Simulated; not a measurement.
## Collinear magnetic orders of free-standing triangular Ni monolayer

Wanted: the moments of free-standing triangular Ni monolayer and the energy of each order that was tried.

Calculated with an electronic-structure code; PBE; plane-wave spin-polarised DFT, collinear, PAW, relaxation of atoms; PAW set soft_1.

Most raw output is cut from this account.

In doubt: warnings of the run leave room for a lower electronic state (step 5), so energies may not be the lowest and differences between runs may mislead.

### 1. The structure

The cell holds 1 atom: 1 Ni. Its edges and angles: a = 2.976 Å, b = 2.976 Å, c = 14.000 Å, α = 90.0°, β = 90.0°, γ = 120.0°. model lattice. Vacuum lies along c.

### 2. A first, coarse relaxation

Contents of input.yaml:

```yaml
crystal:
  lattice:
    - [2.976, 0.0, 0.0]
    - [-1.488, 2.577292, 0.0]
    - [0.0, 0.0, 14.0]
  atoms:
    - { symbol: Ni, position: [0.0, 0.0, 0.5], spin: 1.0 }
magnetization:
  spin_polarized: true
kpoints:
  mp_grid: { grid: [10, 10, 1] }
hamiltonian:
  xc: pbe
  pseudopotentials: { kind: paw, paw: { folder: soft_1 } }
scf:
  occupations: { method: fermi_dirac, width: 0.05 }
  lower_state_search: "off"
relax:
  adjacent_minimum: "off"
  f_tol: 0.05
  max_steps: 40
```

The run is started by

```sh
$ dft run input.yaml --threads 4 --pin off --max-ram 8192MiB --backend cpu --events-out ev --progress --plain --runs-dir out
```

Elapsed: 1.6 s, on 4 threads of Arm Neoverse V2, shared host; peak memory 0.32 GiB; 5.3 s of CPU time.

The forces vanish from the start, and no atom moves.

### 3. Relaxing the structure

input.yaml, the sections that differ from step 2:

```yaml
crystal:
  lattice:
    - [2.97600023, 0.0, 0.0]
    - [-1.48800011, 2.5772918, 0.0]
    - [0.0, 0.0, 14.0]
  atoms:
    - { symbol: Ni, position: [0.0, 0.0, 0.5], spin: 1.0 }
kpoints:
  mp_grid: { grid: [14, 14, 1] }
relax:
  adjacent_minimum: "off"
  f_tol: 0.01
  max_steps: 60
# magnetization, hamiltonian, scf: as in step 2
```

Run time: 1.8 s. Hardware: 4 threads; peak memory 0.34 GiB.

The forces vanish from the start, and no atom moves.

### 4. Order 1, typed as ferro +

The first start has every moment pointing the same way.

input.yaml, the sections that differ from step 3:

```yaml
scf:
  occupations: { method: fermi_dirac, width: 0.05 }
checkpoint:
  write: ground.run
  compress: false
  write_wavefunctions: false
  write_every: 100000
# crystal, magnetization, kpoints, hamiltonian: as in step 3
# relax: removed
```

Elapsed: 6.3 s, on 4 threads; peak memory 0.39 GiB; 21 s of CPU time.

Site moment by atom:

```
atom  site moment (μB)
 Ni1             0.988
```

The run ends ferromagnetic, with moments up to 0.988 μB.

### 5. Order 2, typed as antiferro q=(0,1/2,0) +−

Wavevectors q are in fractions of the reciprocal vectors of the first cell as typed.

Now an order with opposed moments, at the same cutoff and smearing.

The cell is doubled to 2 atoms to hold this order.

input.yaml, the sections that differ from step 4:

```yaml
crystal:
  lattice:
    - [2.97600023, 0.0, 0.0]
    - [-2.97600022, 5.1545836, 0.0]
    - [0.0, 0.0, 14.0]
  atoms:
    - { symbol: Ni, position: [0.0, 0.0, 0.5], spin: 1.0 }
    - { symbol: Ni, position: [0.0, 0.5, 0.5], spin: -1.0 }
kpoints:
  mp_grid: { grid: [14, 7, 1] }
output:
  write_density: true
  write_potential: true
  elf: true
  volumetric_format: npy
# magnetization, hamiltonian, scf, checkpoint: as in step 4
```

Wall time 16 s (4 threads); peak memory 0.91 GiB.

Site moment by atom:

```
atom  site moment (μB)
 Ni1              1.02
 Ni2             -1.02
```

The run ends antiferromagnetic, with moments up to 1.02 μB, 39.0 meV an atom above the first run in free energy.

### 6. The states side by side

Lowest of the starts tried; no proof of the ground state. Ranking, by row:

```
             typed order        final state  order kept  energy over the lowest (meV an atom)  energy (meV a magnetic atom)  largest moment (μB)  net moment (μB a cell)  atoms
                 ferro +      ferromagnetic         yes                                     0                             0                0.988                   0.929      1
antiferro q=(0,1/2,0) +-  antiferromagnetic         yes                                 38.98                         38.98                1.018                       0      2
```

### 7. Outcome

```yaml
lowest_state_found: ferromagnetic (typed ferro +)
largest_site_moment_in_that_state: 0.988 μB
net_moment_a_cell_in_that_state: 0.93 μB
next_state: antiferromagnetic, 39.0 meV a magnetic atom higher
```

**Reading.** Of the runs that finished, the ferromagnetic state from the start «ferro +» lies lowest, with moments up to 0.988 μB, 39 meV a magnetic atom below the next, an antiferromagnetic state. The moments on Ni change by no more than 3 % between the orders, so they keep their size.

What this leaves open: Only free energies at a smearing of 0.05 eV are compared; with states at the Fermi level the differences shift at zero width. Only 2 distinct end states were reached, which is no proof of the ground state: further patterns and wavevectors are not in the ranking.

[Logs and program files are shortened in this print: banners, set-up blocks, solver, clock and traceback lines can be left out without a mark of their own.]

[Logs are printed without paths, hosts, clocks, repeated set-up lines and the standing remarks that a program may print on its own settings, such as how far it seeks lower states.]

[Hosts, paths, dates, database ids (printed as entryN), source tags and the programs' standing remarks are cut or masked in the printed files.]

[Where a cell is said to come from a database of computed structures, the database is the Materials Project.]
